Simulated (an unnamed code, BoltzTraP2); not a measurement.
**Cs3SCl (invented, antiperovskite type): band edges, effective masses and transport**

Wanted: the gap, valleys, effective masses and constant-relaxation-time transport of Cs3SCl (invented, antiperovskite type).

Calculated with the unnamed code; DFT LDA, scalar-relativistic, plane waves, PAW.

Report form: the programs' logs are mostly left out.

## 1. Set-up

Symmetry: Pm-3m, No. 221, cubic system. The conventional cell has a = 7.020 Å, b = 7.020 Å, c = 7.020 Å, α = 90.00°, β = 90.00°, γ = 90.00°. Nearest to S lie 6 Cs at 3.51 Å. Nearest to Cs lie 2 S at 3.51 Å. Farther neighbours and most contacts between anions are not listed.

Structure file:

```cif
data_structure
_symmetry_space_group_name_H-M 'Pm-3m'
_symmetry_Int_Tables_number 221
_cell_length_a 7.0200
_cell_length_b 7.0200
_cell_length_c 7.0200
_cell_angle_alpha 90.000
_cell_angle_beta 90.000
_cell_angle_gamma 90.000
_cell_volume 345.95
loop_
_atom_site_label
_atom_site_type_symbol
_atom_site_symmetry_multiplicity
_atom_site_Wyckoff_symbol
_atom_site_fract_x
_atom_site_fract_y
_atom_site_fract_z
_atom_site_occupancy
Cl1 Cl 1 a 0.00000 0.00000 0.00000 1
S1 S 1 b 0.50000 0.50000 0.50000 1
Cs1 Cs 3 c 0.50000 0.50000 0.00000 1
```

## 2. A first look on a coarse mesh

A coarse mesh with broad smearing shows cheaply whether there is a gap and how far the cell is from rest. The later settings follow from it.

The input, input.yaml:

```yaml
crystal:
  lattice:
    - [7.02, 0.0, 0.0]
    - [0.0, 7.02, 0.0]
    - [0.0, 0.0, 7.02]
  atoms:
    - { symbol: Cl, position: [0.0, 0.0, 0.0] }
    - { symbol: S, position: [0.5, 0.5, 0.5] }
    - { symbol: Cs, position: [0.5, 0.5, 0.0] }
    - { symbol: Cs, position: [0.5, 0.0, 0.5] }
    - { symbol: Cs, position: [0.0, 0.5, 0.5] }
kpoints:
  mp_grid: { grid: [4, 4, 4] }
hamiltonian:
  xc: lda
scf:
  occupations: { method: gaussian, width: 0.1 }
output:
  forces: true
  stress: true
  eigenvalues: true
```

The run is started by

```bash
dft run input.yaml --threads 4 --pin off --max-ram 9216MiB --backend cpu --events-out ev --progress --plain --runs-dir out
```

The job ended after 1.4 s (4 threads of Arm Neoverse V2, shared host; peak memory 0.6 GiB).

This step gave:

```
free energy                         : -18433.4583 eV
pressure                            : -1.718 GPa
energy per atom                     : -3686.6917 eV
volume per atom                     : 69.19 Å³
VBM k                               : 0, 0, 0
CBM k                               : 0, 0, 0
gap on the ground-state mesh        : 1.037 eV
direct gap on the ground-state mesh : 1.037 eV
```

The cell starts stretched (-1.7 GPa), and the mesh shows a gap of 1.04 eV.

## 3. Relaxation

Band edges move by tens of meV for each per cent of volume, so cell and ions are relaxed before anything is read from the bands.

input.yaml, the sections that differ from step 2:

```yaml
scf:
  occupations: { method: gaussian, width: 0.02 }
output:
  forces: true
  stress: true
  eigenvalues: true
  write_density: true
  write_potential: true
  elf: true
  volumetric_format: npy
relax:
  adjacent_minimum: "off"
  f_tol: 0.005
  max_steps: 80
  cell: { stress_tol: 0.05 }
# crystal, kpoints, hamiltonian: as in step 2
```

Run time: 10 s. Hardware: 4 threads; peak memory 0.64 GiB; 38 s of CPU time.

Relaxation path:

```csv
step,energy less that of the first step (eV),largest force component (eV/Å),pressure (GPa),volume (Å³)
1,0.0000,0.0000,-1.72,345.95
2,-0.1916,0.0000,-1.56,327.32
3,-0.5421,0.0000,-0.71,280.94
4,-0.5739,0.0000,0.49,251.32
5,-0.5885,0.0000,-0.06,262.67
6,-0.5888,0.0000,0.00,261.42
7*,-0.5880,0.0000,0.00,261.42
```

Relaxation steps marked * repeat the geometry before them on a plane-wave basis chosen anew for their cell, so energy and pressure can jump there.

Forces are held to the 48 operations that the run works with; a distortion that breaks them can't arise in this run.

| conventional cell, symmetrised | before | after | change |
| --- | --- | --- | --- |
| a (Å) | 7.020 | 6.394 | -8.9 % |
| b (Å) | 7.020 | 6.394 | -8.9 % |
| c (Å) | 7.020 | 6.394 | -8.9 % |
| volume (Å³/atom) | 69.19 | 52.28 | -24.4 % |

The relaxed structure:

```xyz
5
Lattice="6.3941 0.0000 0.0000 0.0000 6.3941 0.0000 0.0000 0.0000 6.3941" Properties=species:S:1:pos:R:3 pbc="T T T"
Cl    0.0000    0.0000    0.0000
S     3.1971    3.1971    3.1971
Cs    3.1971    3.1971    0.0000
Cs    3.1971    0.0000    3.1971
Cs    0.0000    3.1971    3.1971
```

Numbers from this step:

```
free energy                         : -18434.0463 eV
pressure                            : -0.002572 GPa
energy per atom                     : -3686.8093 eV
volume per atom                     : 52.28 Å³
gap on the ground-state mesh        : 0.8001 eV
direct gap on the ground-state mesh : 0.8001 eV
```

ELF in the ac plane at fractional y = 0.500, with atoms of S and Cs within 0.2 Å of it. It is the smooth field of the valence electrons, not physical close to the nuclei.

Values, 10 rows by 16 columns, each cell a mean:
```
0.00 0.00 0.01 0.13 0.55 0.83 0.86 0.52 0.38 0.73 0.88 0.73 0.32 0.03 0.00 0.00
0.07 0.04 0.01 0.02 0.13 0.38 0.60 0.70 0.71 0.66 0.50 0.25 0.05 0.01 0.02 0.06
0.62 0.51 0.23 0.04 0.07 0.18 0.25 0.29 0.30 0.28 0.22 0.12 0.04 0.10 0.39 0.59
0.84 0.86 0.72 0.22 0.17 0.61 0.79 0.81 0.81 0.81 0.74 0.38 0.10 0.48 0.83 0.86
0.14 0.61 0.86 0.41 0.21 0.74 0.84 0.42 0.23 0.70 0.84 0.48 0.17 0.72 0.83 0.30
0.37 0.73 0.85 0.37 0.20 0.72 0.85 0.62 0.47 0.78 0.83 0.46 0.15 0.68 0.86 0.52
0.86 0.82 0.59 0.15 0.14 0.50 0.67 0.71 0.72 0.70 0.61 0.32 0.08 0.35 0.75 0.85
0.43 0.31 0.11 0.02 0.05 0.12 0.20 0.27 0.29 0.24 0.16 0.08 0.03 0.04 0.21 0.39
0.02 0.01 0.00 0.04 0.25 0.58 0.78 0.82 0.81 0.81 0.70 0.43 0.11 0.01 0.01 0.02
0.00 0.00 0.01 0.17 0.62 0.86 0.82 0.30 0.15 0.60 0.88 0.78 0.39 0.05 0.00 0.00
```
Columns run along a (6.4 Å), rows up along c (6.4 Å). Atoms in or near the plane, at fractional coordinates: S at (0.50, 0.50), Cs at (0.50, 0.00), Cs at (0.00, 0.50).

Valence density in the ac plane at fractional y = 0.500, with atoms of S and Cs within 0.2 Å of it. It is the smooth field of the valence electrons, not physical close to the nuclei.

Ten even steps from '_' (0.0 e/Å³) to '@' (1.1 e/Å³), each cell a mean:
```
__________::**@@**==%%@@==..________
__________..==%%@@@@@@**::__________
____________..==****++--..__________
______________..::::....____________
..____________........____________..
==--..______..::----::..______..::==
@@%%==..__..::==####**--..__..--**@@
##@@%%--....==%%@@@@@@**::....++@@%%
..##@@==..::++@@**::@@##--..::**@@==
==%%%%==....==@@%%**@@##--..::**@@**
@@@@**::....--**@@@@%%==::....==%%@@
**++--..____..--==++==::..____..==**
::..__________....::....________..::
______________........______________
____________..::====--..____________
____________--**%%@@%%==..__________
__________..++@@%%##@@%%--__________
__________::**@@==..##@@==..________
```
Columns run along a (6.4 Å), rows up along c (6.4 Å). Atoms in or near the plane, at fractional coordinates: S at (0.50, 0.50), Cs at (0.50, 0.00), Cs at (0.00, 0.50).

Electrostatic potential energy in the ac plane at fractional y = 0.500, with atoms of S and Cs within 0.2 Å of it. With pseudopotentials it is smooth inside the atoms' cores, unlike the true potential.

Ten even steps from '0' (-28 eV) to '9' (7 eV), each cell a mean:
```
999997412211689999
999998621113789999
999999864347899999
999999988889999999
889999999999999988
568999999999999876
125899974468999731
112699830016998411
211599710104998312
212699820004998412
113799962137998621
347899998789999864
788999999999999987
999999999999999999
999999876568999999
999998732125899999
999998411112689999
999997312211589999
```
Columns run along a (6.4 Å; values clipped at the 3rd and 97th percentile), rows up along c (6.4 Å). Atoms in or near the plane, at fractional coordinates: S at (0.50, 0.50), Cs at (0.50, 0.00), Cs at (0.00, 0.50).

## 4. Relaxing the structure

This relaxation starts from the cell in which the run before ended, with a plane-wave basis chosen for that cell.

Edit input.yaml of step 3 so:

```diff
@@ -2,5 +2,5 @@
   lattice:
-    - [7.02, 0.0, 0.0]
-    - [0.0, 7.02, 0.0]
-    - [0.0, 0.0, 7.02]
+    - [6.3941028051, 0.0, 0.0]
+    - [0.0, 6.3941028051, 0.0]
+    - [0.0, 0.0, 6.3941028051]
   atoms:
```

Run time: 2.7 s. Hardware: 4 threads; peak memory 0.55 GiB; 9.8 s of CPU time.

Little changed from the start: no atom moved by 0.005 Å and no cell edge by 0.1 %.

## 5. Tight relaxation

The runs that follow take small differences, which need a base closer to rest than an ordinary relaxation gives.

input.yaml, the sections that differ from step 4:

```yaml
scf:
  occupations: { method: fixed }
output:
  forces: true
  stress: true
  eigenvalues: true
relax:
  adjacent_minimum: "off"
  f_tol: 0.001
  max_steps: 60
  cell: { stress_tol: 0.01 }
# crystal, kpoints, hamiltonian: as in step 4
```

Wall time 2.6 s (4 threads); peak memory 0.54 GiB.

Little changed from the start: no atom moved by 0.005 Å and no cell edge by 0.1 %.

## 6. Band mesh and path

A mesh of 8×8×8 points at fixed density shows where the extrema lie and feeds the interpolation.

input.yaml, the sections that differ from step 5:

```yaml
kpoints:
  mp_grid: { grid: [4, 4, 4] }
  band_path:
    path:
      - [[0.0, 0.0, 0.0], [0.0, 0.5, 0.0], [0.5, 0.5, 0.0], [0.0, 0.0, 0.0], [0.5, 0.5, 0.5], [0.0, 0.5, 0.0]]
      - [[0.5, 0.5, 0.5], [0.5, 0.5, 0.0]]
    npoints: 8
scf:
  occupations: { method: gaussian, width: 0.01 }
  n_extra_bands: 11
output:
  eigenvalues: true
  boltztrap: { nscf_kmesh: [8, 8, 8] }
checkpoint:
  read: start.run
  write: ck
  compress: false
  write_wavefunctions: false
  write_every: 100000
# crystal, hamiltonian: as in step 5
# relax: removed
```

Wall time 5.8 s (4 threads); peak memory 0.56 GiB.

Electronic bands along the path, in eV, zero at the Fermi level of the run; v1 is the highest filled band, c1 the lowest empty one:

```
    point     v4     v3     v2     v1    c1    c2    c3    c4
        Γ  -2.87  -0.40  -0.40  -0.40  0.40  1.90  1.90  2.27
  halfway  -2.88  -1.06  -0.46  -0.46  0.85  2.03  2.27  2.40
        X  -2.90  -1.61  -0.52  -0.52  1.71  1.76  2.56  2.88
  halfway  -2.91  -1.67  -1.17  -0.58  2.02  2.10  2.95  3.08
        M  -2.92  -1.73  -1.73  -0.64  2.65  2.72  2.72  3.15
  halfway  -2.90  -1.13  -1.10  -0.53  1.24  2.31  2.46  2.76
        Γ  -2.87  -0.40  -0.40  -0.40  0.40  1.90  1.90  2.27
  halfway  -2.90  -1.20  -1.16  -1.16  1.55  2.57  2.57  2.83
        R  -2.89  -1.87  -1.87  -1.87  2.03  2.77  2.77  2.77
  halfway  -2.90  -1.74  -1.24  -1.23  2.14  2.33  2.89  3.30
        X  -2.90  -1.61  -0.52  -0.52  1.71  1.76  2.56  2.88
jump to R  -2.89  -1.87  -1.87  -1.87  2.03  2.77  2.77  2.77
  halfway  -2.91  -1.80  -1.80  -1.30  2.27  2.74  2.74  2.96
        M  -2.92  -1.73  -1.73  -0.64  2.65  2.72  2.72  3.15
```

On this path the gap is direct, 0.80 eV, with the valence top at Γ and the conduction bottom at Γ.

## 7. Effective masses

The curvature is taken from levels at small steps around each extremum, in 13 directions and at two step lengths.

input.yaml, the sections that differ from step 6:

```yaml
kpoints:
  mp_grid: { grid: [4, 4, 4] }
output:
  eigenvalues: true
  eigenstates:
    kpoints:
      - [0.0, 0.0, 0.0]
      - [0.008141225, 0.0, 0.0]
      - [0.0, 0.008141225, 0.0]
      - [0.0, 0.0, 0.008141225]
      - [0.005756715, 0.005756715, 0.0]
      - [0.005756715, -0.005756715, 0.0]
      - [0.005756715, 0.0, 0.005756715]
      - [0.005756715, 0.0, -0.005756715]
      [... 98 more points cut here ...]
# crystal, hamiltonian, scf, checkpoint: as in step 6
```

Run time: 9.2 s. Hardware: 4 threads; peak memory 0.73 GiB; 36 s of CPU time.

This step gave:

```yaml
gap: 0.8001 eV
least_direct_gap_at_the_extrema: 0.8001 eV
```

Principal masses from central differences at 0.008 and 0.03 1/Å; none where several bands meet, where no mass tensor could be fitted or where the gap at the point is too small for a parabola. Band extrema:

| band | point | k1 | k2 | k3 | valleys in the zone | degeneracy | E - E_VBM (eV) | direct gap there (eV) | m1 (m_e) | m2 (m_e) | m3 (m_e) | DOS mass of one valley (m_e) | conductivity mass (m_e) | non-parabolicity (1/eV) |
| --- | --- | --- | --- | --- | --- | --- | --- | --- | --- | --- | --- | --- | --- | --- |
| conduction | Γ | 0 | 0 | 0 | 1 | 1 | 0.8001 | 0.8001 | 0.403 | 0.403 | 0.403 | 0.403 | 0.403 | - |
| valence | Γ | 0 | 0 | 0 | 1 | 3 | 0 | 0.8001 | - | - | - | - | - | - |

Cartesian directions of the cell. Directional masses, by row:

```csv
band,point,branch from the edge,offset from the edge (eV),m along 100 (m_e),m along 010 (m_e),m along 001 (m_e),m along 110 (m_e),m along 101 (m_e),m along 011 (m_e),m along 111 (m_e)
conduction,Γ,1,0,0.403,0.403,0.403,0.403,0.403,0.403,0.403
valence,Γ,1,0,2.78,2.78,2.78,2.78,2.78,2.78,0.68
valence,Γ,2,0,2.78,2.78,2.78,0.493,0.493,0.493,0.68
valence,Γ,3,0,0.24,0.24,0.24,0.401,0.401,0.401,0.517
```

Band alignment, in eV, zero at the valence-band maximum:

|  | energy (eV) |
| --- | --- |
| conduction Γ | 0.80 |
| valence Γ | 0.00 |
| valence Γ | 0.00 |
| valence Γ | 0.00 |

The refined gap is 0.800 eV, within a few meV of the value on the ground-state mesh. The valence top is threefold here, which spin–orbit coupling would split.

(Continued in part 2 of 2.)

[Launcher and loader lines and one remark on files are left out of these logs.]

[Logs are printed without paths, hosts, clocks, repeated set-up lines and the standing remarks that a program may print on its own settings, such as how far it seeks lower states.]

[Hosts, paths, dates, database ids (printed as entryN), source tags and the programs' standing remarks are cut or masked in the printed files.]
